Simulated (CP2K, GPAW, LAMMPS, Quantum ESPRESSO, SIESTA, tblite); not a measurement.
# GPAW on glassy 62P2O5-33BaO-4SnO2 (mol %) (124 atoms): settings against a plane-wave reference, part 2 of 2

Wanted: GPAW inputs and outputs for glassy 62P2O5-33BaO-4SnO2 (mol %) (124 atoms), checked against a plane-wave reference.

Program: GPAW 26.7.0; the method stands at each step. Banners, paths, timers and routine set-up lines are dropped from the logs unmarked, and long logs keep their key lines alone; longer cuts are marked.

So far. Step 2 (PBE, LCAO dzp, h 0.18 Å): Forces lie 33 % from the reference's. Step 3 (PBE, LCAO dzp, h 0.18 Å, other mixer settings): Against the first run (33 %), the force difference from the reference is 32 % (15 SCF steps against 10): another solver or mixer reaches the same state.

### Step 4. PBE, LCAO sz(dzp), h 0.18 Å

Method: Kohn-Sham DFT, PBE, PAW, atomic orbitals (sz(dzp)).

run.py

```python
import numpy as np
from ase.io import read
from gpaw import GPAW, FermiDirac

atoms = read("structure.xyz")
atoms.calc = GPAW(
    mode="lcao",
    basis="sz(dzp)",
    h=0.18,
    xc="PBE",
    kpts={"size": (1, 1, 1), "gamma": True},
    occupations=FermiDirac(0.05),
    maxiter=200,
    symmetry={"point_group": False},
    txt="gpaw.txt",
)
energy = atoms.get_potential_energy(force_consistent=True)
forces = atoms.get_forces()
print(f"energy {energy:.6f} eV")
print("forces (eV/A)")
for i, (a, f) in enumerate(zip(atoms, forces)):
    print(f"{i:4d} {a.symbol:2s} {f[0]:10.5f} {f[1]:10.5f} {f[2]:10.5f}")
print(f"Fermi level {atoms.calc.get_fermi_level():.4f} eV")
for k in range(len(atoms.calc.get_ibz_k_points())):
    for s in range(atoms.calc.get_number_of_spins()):
        e = atoms.calc.get_eigenvalues(kpt=k, spin=s)
        n = np.searchsorted(e, atoms.calc.get_fermi_level())
        print(f"k {k} spin {s} levels about the Fermi level:", np.round(e[max(n - 6, 0):n], 4).tolist(), "|", np.round(e[n:n + 6], 4).tolist())
```

structure.xyz

```xyz
124
Lattice="12.21316 0.00000 0.00000 0.00000 12.21316 0.00000 0.00000 0.00000 12.21316" Properties=species:S:1:pos:R:3 pbc="T T T"
[... 124 atom lines left out: the same atoms as in the first run ...]
```

Run with:

```
$ OMP_NUM_THREADS=1 python run.py > output.txt
```

Output:

```text
energy -451.514301 eV
forces (eV/A)
   0 P     0.41657   -1.01828    1.42011
   1 P     0.97733   -0.25169    3.81231
   2 P     1.97513   -1.10435    0.06407
   3 P    -1.01099   -2.51962   -0.64508
   4 P    -0.90757   -0.53843    2.74111
   5 P    -1.92150   -1.21385    3.08049
   6 P    -1.29211    1.19576   -0.80307
   7 P     0.54653    2.53913    0.38241
   8 P    -0.23191   -1.47940    0.84782
   9 P     1.74145    0.86483    3.48317
  10 P    -1.76635    0.25202   -1.13608
  11 P     1.68789   -1.44845    1.40262
  12 P    -2.80086   -0.40319   -3.80997
  13 P    -1.87415    0.09613   -0.71879
  14 P     1.25284    0.81355    0.77295
  15 P    -1.54681    1.35750    0.85350
  16 P    -0.97745   -0.59217   -2.20948
  17 P    -4.46088   -2.80656   -2.05369
  18 P     1.60770    0.15119   -0.03048
  19 P    -0.49850   -1.76216   -4.25381
  20 P     0.49252   -1.47174   -4.53030
  21 P    -0.56044   -1.63713    0.62009
  22 P     1.44805    0.21599   -1.26029
  23 P     1.34893   -3.64999    0.66834
[...]
116 O     4.10738   -1.25025   -1.59153
 117 O     4.27726   -8.38114   -6.43256
 118 O    -7.01429    5.53089    0.78133
 119 O    -2.56985   -1.38818   -1.45975
 120 O     6.48098   -3.89955   -2.97946
 121 O    -1.82241    3.90520   -9.10040
 122 O     1.66872    3.18920   -0.41273
 123 O     0.62697   -6.73967   -6.08848
Fermi level 5.4090 eV
k 0 spin 0 levels about the Fermi level: [4.8417, 4.9082, 4.9491, 5.1716, 5.2147, 5.2621] | [5.5317, 6.2525, 6.8771, 6.9054, 7.329, 7.5833]
```

gpaw.txt:

```text
Input parameters:
  mode=LCAO(),
  basis={'default': 'sz(dzp)'},
  h=0.18,
  kpts=MonkhorstPack(size=(1, 1, 1), gamma=True),
  maxiter=200,
  occupations=Occupations(name='fermi-dirac', width=0.05, fixmagmom=False),
  symmetry=Symmetry(point_group=False),
  xc=XC(name='PBE')
Unit cell  # Å
| periodic |         x |         y |         z |   lengths |    angles |
[... lines left out ...]
  Fermi-Dirac:
[... lines left out ...]
convergence criteria:
- Maximum [total energy] change in last 3 cyles: 0.0005 eV / valence electron
[... lines left out ...]
Converged in 24 steps
[... lines left out ...]
  Free energy:    -451.514301
  Extrapolated:   -451.483025
dipole moment: (-28.812746, 152.077436, -23.413989)  # |e|*Ang
Fermi level: 5.409
Eigenvalues  # (at kpt = [0.000, 0.000, 0.000])
| band index |      eig [eV] | occ [0-2] |
|------------|---------------|-----------|
|          0 |       -22.711 |     2.000 |
|        ... |               |           |
|        369 |         4.649 |     2.000 |
|        370 |         4.689 |     2.000 |
[...]
|        384 |         7.968 |     0.000 |
|        ... |               |           |
|        456 |        12.091 |     0.000 |
Gap: 0.270 eV
Transition (v -> c):
  (s=0, k=0, n=376, [0.00, 0.00, 0.00]) -> (s=0, k=0, n=377, [0.00, 0.00, 0.00])
No difference between direct/indirect transitions
```

Compared with the plane-wave run:

| Item | Value |
| --- | --- |
| r.m.s. force component | 3.732 eV/Å |
| r.m.s. difference of force components | 3194 meV/Å |
| longest difference of force vectors | 10340 meV/Å |
| force difference over r.m.s. force | 210.6 % |
| slope of forces against the reference's | 1.31 |
| correlation of force components | 0.5324 |
| gap (highest filled to lowest empty level) | 0.2696 eV |
| gap difference | -0.9302 eV |

This is a coarse setting, run to see what it loses.

Against the first run (33 %), the force difference from the reference is 211 % (24 SCF steps against 10), with 573 basis functions against 1750: the smaller basis costs accuracy.

### Step 5. All runs compared

Differences are against the plane-wave reference, forces as r.m.s. over components; share is that over the reference's r.m.s. force, slope the least-squares factor from reference forces to these. Total energies of different programs have different zeros and aren't compared.

| run | Δ force, r.m.s. (meV/Å) | share (%) | slope | Δ gap (eV) | cores | CPU time | memory (GiB) |
| --- | --- | --- | --- | --- | --- | --- | --- |
| reference | - | - | - | - | 4 | 53 min | 7.0 |
| GPAW PBE, LCAO dzp, h 0.18 Å | 493 | 32.5 | 1.129 | -0.323 | 2 | - | - |
| GPAW PBE, LCAO dzp, h 0.18 Å, other mixer settings | 493 | 32.5 | 1.130 | -0.324 | 4 | - | - |
| GPAW PBE, LCAO sz(dzp), h 0.18 Å (coarse) | 3194 | 211 | 1.310 | -0.930 | 1 | - | - |

Rows marked coarse were listed beforehand as settings not expected to be converged; some can still land near the reference.

CPU time is summed over cores on a shared host, where runs went side by side, so it is rough. Memory under MPI is the largest rank's times the ranks.

Within one program, basis, potentials and functional, energies share a zero. Each run against its twin at the usual cutoff or grid and solver:

| run | twin | Δ energy (meV/atom) | Δ force, r.m.s. (meV/Å) |
| --- | --- | --- | --- |
| GPAW PBE, LCAO dzp, h 0.18 Å, other mixer settings | LCAO dzp, h 0.18 Å | 0 | 1.46 |

### Step 6. Outcome

```
nearest in forces : GPAW PBE, LCAO dzp, h 0.18 Å, other mixer settings, 32 %
```

In words: The PBE runs in local orbitals, coarse settings apart, differ by 32 % (GPAW PBE, LCAO dzp, h 0.18 Å, other mixer settings) to 33 % (GPAW PBE, LCAO dzp, h 0.18 Å); basis, grid and potentials can all enter. Runs with settings chosen to be coarse differ by 211 % (GPAW PBE, LCAO sz(dzp), h 0.18 Å), their programs' other errors included. Of the electronic-structure runs, GPAW PBE, LCAO dzp, h 0.18 Å, other mixer settings is among the nearest, at 32 %. GPAW PBE, LCAO dzp, h 0.18 Å, other mixer settings stiffens the forces by a factor of 1.13 while following their directions (correlation 0.967); the difference isn't even, but is largest on one element. At the same functional, gaps differ from the reference's 1.20 eV by between -0.93 and -0.32 eV. In our tests on small cells the SSSP efficiency potentials stood apart from two norm-conserving sets, for C–F bonds most and for P–O bonds less, so differences between them and other runs here needn't be the other run's error. The quench rate of 50 K/ps is many orders above laboratory rates, so the cell is likely richer in defects and strain than a real sample. The network of bonds at the start is that of the classical potential that made the cell, and needn't be the one that DFT or experiment would give. The electronic-structure runs sample only Γ, in a cell whose shortest periodic width is 12 Å. Spin–orbit coupling is left out, which matters for the levels of the heavy elements.

[Also dropped from logs without a mark: logging warnings of Python, and SIESTA's first energy breakdown and zero terms.]

[Logs are printed without paths, hosts, clocks, repeated set-up lines and the standing remarks that a program may print on its own settings, such as how far it seeks lower states.]

[Hosts, paths, dates, database ids (printed as entryN), source tags and the programs' standing remarks are cut or masked in the printed files.]

[This study's Quantum ESPRESSO runs used version 7.5.]
